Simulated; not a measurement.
# AlAs monolayer: modes against uniaxial strain along the armchair direction, normal to a, with the width clamped, part 2 of 3

Aim: how do the optical modes of AlAs monolayer shift and split under this strain?

DFT PBEsol, scalar-relativistic, plane waves, PAW; PAW set soft_1.

So far: Starting point; Relaxation.

### Step 3. Tight relaxation

Phonons need small forces and stress, so the relaxation is finished with tight tolerances on 9×9×1 k points.

The input, input.yaml:

```yaml
crystal:
  lattice:
    - [4.0264185226, 0.0, 0.0]
    - [-2.0132092613, 3.4869807268, 0.0]
    - [0.0, 0.0, 24.7]
  atoms:
    - { symbol: Al, position: [0.3333333333, 0.6666666667, 0.4135523878] }
    - { symbol: As, position: [0.6666666667, 0.3333333333, 0.3961642114] }
  periodic: [true, true, false]
kpoints:
  mp_grid: { grid: [9, 9, 1] }
hamiltonian:
  xc: pbesol
  pseudopotentials: { kind: paw, paw: { folder: soft_1 }, xc_functional: pbe }
scf:
  occupations: { method: fixed }
output:
  forces: true
  stress: true
  eigenvalues: true
  write_density: true
  write_potential: true
  elf: true
  volumetric_format: npy
relax:
  adjacent_minimum: "off"
  f_tol: 0.001
  max_steps: 60
  cell: { stress_2d_tol: 0.002 }
```

The run is started by

```console
dft run input.yaml --threads 4 --pin off --max-ram 16384MiB --backend cpu --events-out ev --progress --plain --runs-dir out
```

Numbers of over 12 decimals in the logs are rounded to 6 here.

Log:

```text
[...]
Crystal: 2 atoms, lattice volume = 346.789 Å³
Basis set: ecut = 420 eV, 6827 PW (Γ), exchange–correlation on 54×54×360 points (8 copies of the dense FFT grid, shifted against one another)
Bands: 13, of which v1, the nominal top of the filled ones, is band 9 counted from 1 (8 counted from 0)
Symmetry: 6 space group operations
[...]
k-points: 12 of 81 (time reversal used)
[...]
° read free of the cell's end (the report's vacuum.weakly_bound_levels)
--- Relaxed structure (1 steps of the walk, 1 accepted, 1 SCFs on fresh bases) ---
[...]
cell:  # Å, volume = 346.7891 Å³
    - [4.026419, 0.0, 0.0]
    - [-2.013209, 3.486981, 0.0]
    - [0.0, 0.0, 24.7]
  atoms:
    - { symbol: Al, position: [0.333333, 0.666667, 0.4135523878] }
    - { symbol: As, position: [0.666667, 0.333333, 0.3961642114] }
[key lines of the parts left out:]
SCF converged after 7 iterations
Free energy (F): -5337.295107 eV
Fermi energy:    -5.261224 eV
P = ½ c Tr σ = 0.0002 N/m
```

Run time: 5.5 s. Hardware: 4 threads of Arm Neoverse V1, shared host; peak memory 0.55 GiB.

Little changed from the start: no atom moved by 0.005 Å and no cell edge by 0.1 %.

ELF in the ac plane at fractional y = 0.333, with atoms of As within 0.2 Å of it. It is the smooth field of the valence electrons, not physical close to the nuclei.

Values, 24 rows by 14 columns, each cell a mean:
```
0.00 0.00 0.00 0.00 0.00 0.00 0.00 0.00 0.00 0.00 0.00 0.00 0.00 0.00
0.00 0.00 0.00 0.00 0.00 0.00 0.00 0.00 0.00 0.00 0.00 0.00 0.00 0.00
0.00 0.00 0.00 0.00 0.00 0.00 0.00 0.00 0.00 0.00 0.00 0.00 0.00 0.00
0.00 0.00 0.00 0.00 0.00 0.00 0.00 0.00 0.00 0.00 0.00 0.00 0.00 0.00
0.00 0.00 0.00 0.00 0.00 0.00 0.00 0.00 0.00 0.00 0.00 0.00 0.00 0.00
0.00 0.00 0.00 0.00 0.00 0.00 0.00 0.00 0.00 0.00 0.00 0.00 0.00 0.00
0.00 0.00 0.00 0.00 0.00 0.00 0.00 0.00 0.00 0.00 0.00 0.00 0.00 0.00
0.00 0.00 0.00 0.00 0.00 0.00 0.00 0.00 0.00 0.00 0.00 0.00 0.00 0.00
0.00 0.00 0.00 0.00 0.00 0.00 0.00 0.00 0.00 0.00 0.00 0.00 0.00 0.00
0.00 0.00 0.00 0.00 0.00 0.00 0.00 0.00 0.00 0.00 0.00 0.00 0.00 0.00
0.00 0.00 0.00 0.00 0.00 0.00 0.00 0.01 0.01 0.01 0.01 0.01 0.00 0.00
0.04 0.03 0.02 0.02 0.03 0.05 0.08 0.10 0.13 0.14 0.13 0.12 0.08 0.06
0.29 0.22 0.18 0.20 0.27 0.35 0.42 0.46 0.48 0.49 0.48 0.47 0.43 0.38
0.64 0.50 0.36 0.42 0.61 0.70 0.70 0.66 0.58 0.53 0.56 0.63 0.70 0.71
0.66 0.46 0.28 0.36 0.62 0.73 0.69 0.56 0.26 0.17 0.22 0.44 0.68 0.73
0.38 0.19 0.09 0.13 0.33 0.54 0.70 0.75 0.76 0.76 0.76 0.76 0.71 0.62
0.07 0.03 0.01 0.02 0.05 0.14 0.29 0.40 0.48 0.51 0.49 0.44 0.32 0.19
0.00 0.00 0.00 0.00 0.00 0.01 0.02 0.04 0.07 0.08 0.07 0.05 0.03 0.01
0.00 0.00 0.00 0.00 0.00 0.00 0.00 0.00 0.00 0.00 0.00 0.00 0.00 0.00
0.00 0.00 0.00 0.00 0.00 0.00 0.00 0.00 0.00 0.00 0.00 0.00 0.00 0.00
0.00 0.00 0.00 0.00 0.00 0.00 0.00 0.00 0.00 0.00 0.00 0.00 0.00 0.00
0.00 0.00 0.00 0.00 0.00 0.00 0.00 0.00 0.00 0.00 0.00 0.00 0.00 0.00
0.00 0.00 0.00 0.00 0.00 0.00 0.00 0.00 0.00 0.00 0.00 0.00 0.00 0.00
0.00 0.00 0.00 0.00 0.00 0.00 0.00 0.00 0.00 0.00 0.00 0.00 0.00 0.00
```
Columns run along a (4.0 Å), rows up along c (24.7 Å). Atoms in or near the plane, at fractional coordinates: As at (0.67, 0.40).

Electrostatic potential energy in the ac plane at fractional y = 0.333, with atoms of As within 0.2 Å of it. With pseudopotentials it is smooth inside the atoms' cores, unlike the true potential.

Ten even steps from '_' (-8.7 eV) to '@' (0.4 eV), each cell a mean:
```
@@@@@@@@@@@@@@@@@@@@@@@@@@@@
@@@@@@@@@@@@@@@@@@@@@@@@@@@@
@@@@@@@@@@@@@@@@@@@@@@@@@@@@
@@@@@@@@@@@@@@@@@@@@@@@@@@@@
@@@@@@@@@@@@@@@@@@@@@@@@@@@@
@@@@@@@@@@@@@@@@@@@@@@@@@@@@
@@@@@@@@@@@@@@@@@@@@@@@@@@@@
@@@@@@@@@@@@@@@@@@@@@@@@@@@@
@@@@@@@@@@@@@@@@@@@@@@@@@@@@
@@@@@@@@@@@@@@@@@@@@@@@@@@@@
@@@@@@@@@@@@@@@@@@@@@@@@@@@@
@@%%%%%%@@@@@@@@@@@@@@@@@@@@
%%%%####%%%%@@@@@@@@@@@@@@%%
++==----==++--::::::::::--++
====----==::____**%%##..__..
%%%%%%%%%%%%**++------==**##
@@@@@@@@@@@@@@@@@@@@@@@@@@@@
@@@@@@@@@@@@@@@@@@@@@@@@@@@@
@@@@@@@@@@@@@@@@@@@@@@@@@@@@
@@@@@@@@@@@@@@@@@@@@@@@@@@@@
@@@@@@@@@@@@@@@@@@@@@@@@@@@@
@@@@@@@@@@@@@@@@@@@@@@@@@@@@
@@@@@@@@@@@@@@@@@@@@@@@@@@@@
@@@@@@@@@@@@@@@@@@@@@@@@@@@@
```
Columns run along a (4.0 Å; values clipped at the 3rd and 97th percentile), rows up along c (24.7 Å). Atoms in or near the plane, at fractional coordinates: As at (0.67, 0.40).

Valence density in the ac plane at fractional y = 0.333, with atoms of As within 0.2 Å of it. It is the smooth field of the valence electrons, not physical close to the nuclei.

Ten steps, logarithmic in the rise over the least value, from '_' (0 e/Å³) to '@' (23 e/Å³), each cell a mean:
```
____________________________
____________________________
____________________________
____________________________
____________________________
____________________________
____________________________
____________________________
____________________________
____________________________
____________________________
____________________________
____________________________
..______......::--==--::....
....____....::==%%@@@@**::::
____________....::::::....__
____________________________
____________________________
____________________________
____________________________
____________________________
____________________________
____________________________
____________________________
```
Columns run along a (4.0 Å), rows up along c (24.7 Å). Atoms in or near the plane, at fractional coordinates: As at (0.67, 0.40).

The largest force component left is 0.31 meV/Å, within the tolerances set.

### Step 4. Zone-centre response at rest

Phonons follow from the second derivative of the energy, found here by linear response.

The modes at rest are the reference of the series.

input.yaml, the sections that differ from step 3:

```yaml
output:
  eigenvalues: true
phonons:
  method: dfpt
# crystal, kpoints, hamiltonian, scf: as in step 3
# relax: removed
```

Log:

```text
[...]
Crystal: 2 atoms, lattice volume = 346.789 Å³
Basis set: ecut = 420 eV, 6827 PW (Γ), exchange–correlation on 54×54×360 points (8 copies of the dense FFT grid, shifted against one another)
Bands: 13, of which v1, the nominal top of the filled ones, is band 9 counted from 1 (8 counted from 0)
Symmetry: 6 space group operations
k-points: 25 of 81 (irreducible under 2 space group operations, time reversal used)
[...]
SCF iter   1: F=—  HF=-5337.824752 eV  |F-HF|=—  |Δ(HF+E_count)|=         —  Δρ=1.59e-2  dr2=1.78e0  ethr=3.10e-3  ⟨swp⟩=6.5  Hψ=1985  notcnv=0  defer=44
[...]
SCF iter  10: F=-5337.295107 eV  HF=-5337.295107 eV  |F-HF|=5.55e-11  |Δ(HF+E_count)|=  2.28e-10  Δρ=9.47e-8  dr2=4.91e-11  ethr=1.00e-12  ⟨swp⟩=19.1  Hψ=3399  notcnv=0
SCF 1 converged in 10 iterations: F = -5337.295107 eV  dr2 = 4.91e-11
[...]
DFPT response loops at Γ: preconditioner auto → none (the input reference at scf.mixing.eps_inf says where Resta's filter doesn't serve); β = 0.50; Broyden in place of MSR1
SCF converged after 10 iterations
Free energy (F): -5337.295107 eV
[...]
Internal energy: -5337.295107 eV  (E = F + TS)
E sigma→0 (E₀):  -5337.295107 eV
Fermi energy:    -5.261219 eV
[...]
--- Band table (eV; the first three rows and the last of 25) ---
  k-point 0: bands = [... 5 lower, -16.2088, -7.3348, -5.8214, -5.8214, -3.4582, -1.4277, -0.5077, -0.5077]
  k-point 1: bands = [... 5 lower, -16.1087, -7.3131, -6.6428, -5.9954, -2.7893, -1.2739 (-1.2741°), -0.5893, -0.0731]
  k-point 2: bands = [... 5 lower, -15.8278, -8.3148, -6.7420, -6.3660, -2.4651, -1.4475 (-1.4475°), 0.0560, 0.3072]
  k-point 24: bands = [... 5 lower, -15.2467, -9.7402, -7.7029, -5.9277, -2.4134, -0.3966 (-0.3966°), -0.1919, 0.7510]
  ° read free of the cell's end (the report's vacuum.weakly_bound_levels)
--- Phonons (Γ-DFPT): 4 representative perturbations + reference, on 25 of 81 k-points (Σ response iterations 12) ---
  k mesh reduced under 2 symmetry operations, with k and −k counted as one. Each operation leaves every solved perturbation unchanged. A smaller set is not used because it would not reduce the number of displacements times k-points to solve
  ASR residual: 1.091e-4 → 0.000e0 eV/Å²; symmetrization residual: 1.538e-5 eV/Å²
  ASR residual per site (eV/Å²): 5.11e-5 1.09e-4
  Γ frequencies (cm⁻¹): 0.00 0.00 0.00 129.89 412.34 412.34
  non-analytic LO–TO correction: not included (Born effective charges unavailable; polar crystals: no LO–TO splitting at Γ)
```

It took 16 s on 4 threads; peak memory 0.9 GiB.

In the SCF lines HF is the Harris–Foulkes energy and dr2 the Hartree energy of the density residual, in eV; the loop may stop once dr2 is under the threshold and the program's other checks hold. Hψ counts applications of the Hamiltonian.

This step gave:

```yaml
sum_rule_residual_before_enforcement: 1.09e-4 eV/Å²
point_group: 3m
highest_optical_mode_at_the_zone_centre_no_lo_to_term: 412.3 cm⁻¹
lowest_optical_zone_centre_mode: 129.9 cm⁻¹
```

Without the LO-TO term. Patterns of degenerate modes are one choice out of their space. The modes at Γ (shares of kinetic energy by element, %):

```
mode  frequency (cm⁻¹)  symmetry  Al %  As %
   1               0.0  acoustic    26    74
   2               0.0  acoustic    26    74
   3               0.0  acoustic    26    74
   4             129.9        A1    74    26
   5             412.3         E    74    26
   6             412.3         E    74    26
```

Displacements in mode 4 (129.9 cm⁻¹), the largest set to 1:
```
Al1  0.00  0.00  1.00
As2  0.00  0.00 -0.36
```

Displacements in mode 6 (412.3 cm⁻¹), the largest set to 1:
```
Al1  0.00  1.00  0.00
As2  0.00 -0.36  0.00
```

Before it was imposed, the acoustic sum rule was missed by 1.1e-4 eV/Å². Small misses are needed for a sound result but don't prove that mesh and cutoff are converged. The lowest optical mode is real, 130 cm⁻¹.

### Step 5. A member of the series: uniaxial strain of +5 % along the armchair direction, normal to a, with the width clamped

The cell takes a uniaxial strain of +5 % along the armchair direction, normal to a, with the width clamped. The cell is held, and the atoms relax in it.

input.yaml, the sections that differ from step 4:

```yaml
crystal:
  lattice:
    - [4.0264185226, 0.0, 0.0]
    - [-2.0132092613, 3.6613297633, 0.0]
    - [0.0, 0.0, 24.7]
  atoms:
    - { symbol: Al, position: [0.3353237259, 0.6706474518, 0.4116617129] }
    - { symbol: As, position: [0.6646762741, 0.3293525482, 0.3980548863] }
  periodic: [true, true, false]
output:
  forces: true
  stress: true
  eigenvalues: true
relax:
  adjacent_minimum: "off"
  f_tol: 0.001
  max_steps: 60
# kpoints, hamiltonian, scf: as in step 4
# phonons: removed
```

Log:

```text
[...]
° read free of the cell's end (the report's vacuum.weakly_bound_levels)
--- Relaxed structure (4 steps of the walk, 4 accepted, 0 SCFs on fresh bases) ---
  F+E_penalty+E_count = -5337.23831465 eV   max|allowed force component| = 2.379e-4 eV/Å
  cell:  # Å, volume = 364.1285 Å³
    - [4.0264185226, 0.0, 0.0]
    - [-2.0132092613, 3.6613297633, 0.0]
    - [0.0, 0.0, 24.7]
  atoms:
    - { symbol: Al, position: [0.335702, 0.671403, 0.411263] }
    - { symbol: As, position: [0.664298, 0.328597, 0.398454] }
[key lines of the parts left out:]
SCF converged after 6 iterations
Free energy (F): -5337.238315 eV
Fermi energy:    -5.260995 eV
P = ½ c Tr σ = -1.7126 N/m
```

It took 14 s on 4 threads; peak memory 0.63 GiB.

The steps of the relaxation:

```
step  energy less that of the first step (eV)  largest force component (eV/Å)
   1                                   0.0000                          0.0554
   2                                  -0.0002                          0.0144
   3                                  -0.0003                          0.0038
   4                                  -0.0003                          0.0002
```

The run keeps the 2 symmetry operations that it works with, so distortions that break them were not tested.

The atoms that moved most (Å):

```
atom     dx      dy      dz  length
 Al1  0.000   0.003  -0.010   0.010
 As2  0.000  -0.003   0.010   0.010
```

Final coordinates:

```xyz
2
Lattice="4.0264 0.0000 0.0000 -2.0132 3.6613 0.0000 0.0000 0.0000 24.7000" Properties=species:S:1:pos:R:3
Al    0.0000    2.4582   10.1582
As    2.0132    1.2031    9.8418
```

This step gave:

* gap on the k-mesh: 1.160 eV
* area per atom: 7.371 Å²

The largest force component left is 0.24 meV/Å.

### Step 6. Modes of this member: uniaxial strain of +5 % along the armchair direction, normal to a, with the width clamped

The zone-centre modes follow for uniaxial strain of +5 % along the armchair direction, normal to a, with the width clamped.

input.yaml, the sections that differ from step 5:

```yaml
crystal:
  lattice:
    - [4.0264185226, 0.0, 0.0]
    - [-2.0132092613, 3.6613297633, 0.0]
    - [0.0, 0.0, 24.7]
  atoms:
    - { symbol: Al, position: [0.335701723, 0.6714034461, 0.4112625948] }
    - { symbol: As, position: [0.664298277, 0.3285965539, 0.3984540044] }
  periodic: [true, true, false]
output:
  eigenvalues: true
phonons:
  method: dfpt
# kpoints, hamiltonian, scf: as in step 5
# relax: removed
```

Log:

```text
zone centre: on kpoints.mp_grid the ground state, and the responses unless they are solved on pairs of k-points, stand on 25 of the mesh's 81 k-points, reduced under 2 symmetry operations, with k and −k counted as one. Each operation leaves every solved displacement unchanged or reverses it
[...]
Crystal: 2 atoms, lattice volume = 364.129 Å³
Basis set: ecut = 420 eV, 7061 PW (Γ), exchange–correlation on 60×60×360 points (8 copies of the dense FFT grid, shifted against one another)
Bands: 13, of which v1, the nominal top of the filled ones, is band 9 counted from 1 (8 counted from 0)
Symmetry: 2 space group operations
k-points: 25 of 81 (time reversal used)
[...]
SCF iter   1: F=—  HF=-5337.726800 eV  |F-HF|=—  |Δ(HF+E_count)|=         —  Δρ=1.52e-2  dr2=1.66e0  ethr=3.10e-3  ⟨swp⟩=6.2  Hψ=1967  notcnv=0  defer=49
[...]
SCF iter  11: F=-5337.238315 eV  HF=-5337.238315 eV  |F-HF|=2.73e-12  |Δ(HF+E_count)|=  1.82e-10  Δρ=3.52e-8  dr2=1.13e-11  ethr=1.00e-12  ⟨swp⟩=18.3  Hψ=3076  notcnv=0
SCF 1 converged in 11 iterations: F = -5337.238315 eV  dr2 = 1.13e-11
[...]
SCF converged after 11 iterations
Free energy (F): -5337.238315 eV
[...]
Internal energy: -5337.238315 eV  (E = F + TS)
E sigma→0 (E₀):  -5337.238315 eV
Fermi energy:    -5.260992 eV
[...]
--- Band table (eV; the first three rows and the last of 25) ---
  k-point 0: bands = [... 5 lower, -16.1291, -7.1657, -6.2524, -5.8814, -4.1008, -1.3252 (-1.3254°), -0.8984, -0.6799]
  k-point 1: bands = [... 5 lower, -16.0431, -7.3420, -6.8799, -6.0232, -3.2437, -1.1742 (-1.1744°), -1.0532, -0.2975]
  k-point 2: bands = [... 5 lower, -15.8036, -8.6100, -6.6640, -6.3312, -2.5686, -1.4050 (-1.4050°), -0.4258, 0.0098]
  k-point 24: bands = [... 5 lower, -15.2203, -9.8208, -7.8297, -5.8217, -2.4185, -1.2145, -0.7946, 0.6354]
  ° read free of the cell's end (the report's vacuum.weakly_bound_levels)
[...]
ASR residual: 6.195e-5 → 0.000e0 eV/Å²; symmetrization residual: 1.714e-6 eV/Å²
  ASR residual per site (eV/Å²): 1.15e-5 6.20e-5
  Γ frequencies (cm⁻¹): 0.00 0.00 0.00 95.45 380.21 388.85
[...]
```

Wall time 22 s (4 threads); peak memory 0.98 GiB; 81 s of CPU time.

Numbers from this step:

* sum-rule residual before enforcement: 6.20e-5 eV/Å²
* point group: m
* highest optical mode at the zone centre (no LO-TO term): 388.9 cm⁻¹
* lowest optical zone-centre mode: 95.45 cm⁻¹

Without the LO-TO term. Patterns of degenerate modes are one choice out of their space. Modes at Γ, with each element's share of the kinetic energy:

```
mode  frequency (cm⁻¹)  symmetry  Al %  As %
   1               0.0  acoustic    26    74
   2               0.0  acoustic    26    74
   3               0.0  acoustic    26    74
   4              95.5        A'    74    26
   5             380.2        A'    74    26
   6             388.9       A''    74    26
```

Displacements in mode 4 (95.5 cm⁻¹), the largest set to 1:
```
Al1  0.00 -0.01  1.00
As2  0.00  0.00 -0.36
```

Displacements in mode 6 (388.9 cm⁻¹), the largest set to 1:
```
Al1  1.00  0.00  0.00
As2 -0.36  0.00  0.00
```

The lowest optical mode is real, 95.5 cm⁻¹, and the highest lies at 388.9 cm⁻¹.

For the highest optical mode at the zone centre (no LO-TO term), step 4 gave 412 cm⁻¹; this run, with strain 5 %, gives 389 cm⁻¹ (-6 %).

### Step 7. Relaxation of a member: uniaxial strain of -3 % along the armchair direction, normal to a, with the width clamped

The cell takes a uniaxial strain of -3 % along the armchair direction, normal to a, with the width clamped. The cell is held, and the atoms relax in it.

input.yaml, the sections that differ from step 6:

```yaml
crystal:
  lattice:
    - [4.0264185226, 0.0, 0.0]
    - [-2.0132092613, 3.382371305, 0.0]
    - [0.0, 0.0, 24.7]
  atoms:
    - { symbol: Al, position: [0.3320756951, 0.6641513901, 0.4145609694] }
    - { symbol: As, position: [0.6679243049, 0.3358486099, 0.3951556298] }
  periodic: [true, true, false]
output:
  forces: true
  stress: true
  eigenvalues: true
relax:
  adjacent_minimum: "off"
  f_tol: 0.001
  max_steps: 60
# kpoints, hamiltonian, scf: as in step 6
# phonons: removed
```

Log:

```text
[...]
Crystal: 2 atoms, lattice volume = 336.385 Å³
Basis set: ecut = 420 eV, 6627 PW (Γ), exchange–correlation on 54×54×360 points (8 copies of the dense FFT grid, shifted against one another)
Bands: 13, of which v1, the nominal top of the filled ones, is band 9 counted from 1 (8 counted from 0)
Symmetry: 2 space group operations
[...]
° read free of the cell's end (the report's vacuum.weakly_bound_levels)
--- Relaxed structure (4 steps of the walk, 4 accepted, 0 SCFs on fresh bases) ---
  F+E_penalty+E_count = -5337.27427289 eV   max|allowed force component| = 8.287e-5 eV/Å
  cell:  # Å, volume = 336.3854 Å³
    - [4.0264185226, 0.0, 0.0]
    - [-2.0132092613, 3.382371305, 0.0]
    - [0.0, 0.0, 24.7]
  atoms:
    - { symbol: Al, position: [0.331384, 0.662768, 0.415066] }
    - { symbol: As, position: [0.668616, 0.337232, 0.394650] }
[key lines of the parts left out:]
SCF converged after 6 iterations
Free energy (F): -5337.274273 eV
Fermi energy:    -5.250726 eV
P = ½ c Tr σ = 1.0968 N/m
```

Run time: 14 s. Hardware: 4 threads; peak memory 0.6 GiB.

Relaxation path:

```
step  energy less that of the first step (eV)  largest force component (eV/Å)
   1                                   0.0000                          0.1301
   2                                  -0.0009                          0.0346
   3                                  -0.0011                          0.0047
   4                                  -0.0011                          0.0001
```

Forces are held to the 2 operations that the run works with; a distortion that breaks them can't arise in this run.

The atoms that moved most (Å):

```
atom     dx      dy      dz  length
 Al1  0.000  -0.005   0.012   0.013
 As2  0.000   0.005  -0.012   0.013
```

The relaxed structure:

```xyz
2
Lattice="4.0264 0.0000 0.0000 -2.0132 3.3824 0.0000 0.0000 0.0000 24.7000" Properties=species:S:1:pos:R:3
Al    0.0000    2.2417   10.2521
As    2.0132    1.1406    9.7479
```

Numbers from this step:

| Quantity | Value |
| --- | --- |
| gap on the k-mesh | 2.096 eV |
| area per atom | 6.809 Å² |

The largest force component left is 0.083 meV/Å.

(Continued in part 3 of 3.)

[Logs are printed without paths, hosts, clocks, repeated set-up lines and the standing remarks that a program may print on its own settings, such as how far it seeks lower states.]

[Hosts, paths, dates, database ids (printed as entryN), source tags and the programs' standing remarks are cut or masked in the printed files.]
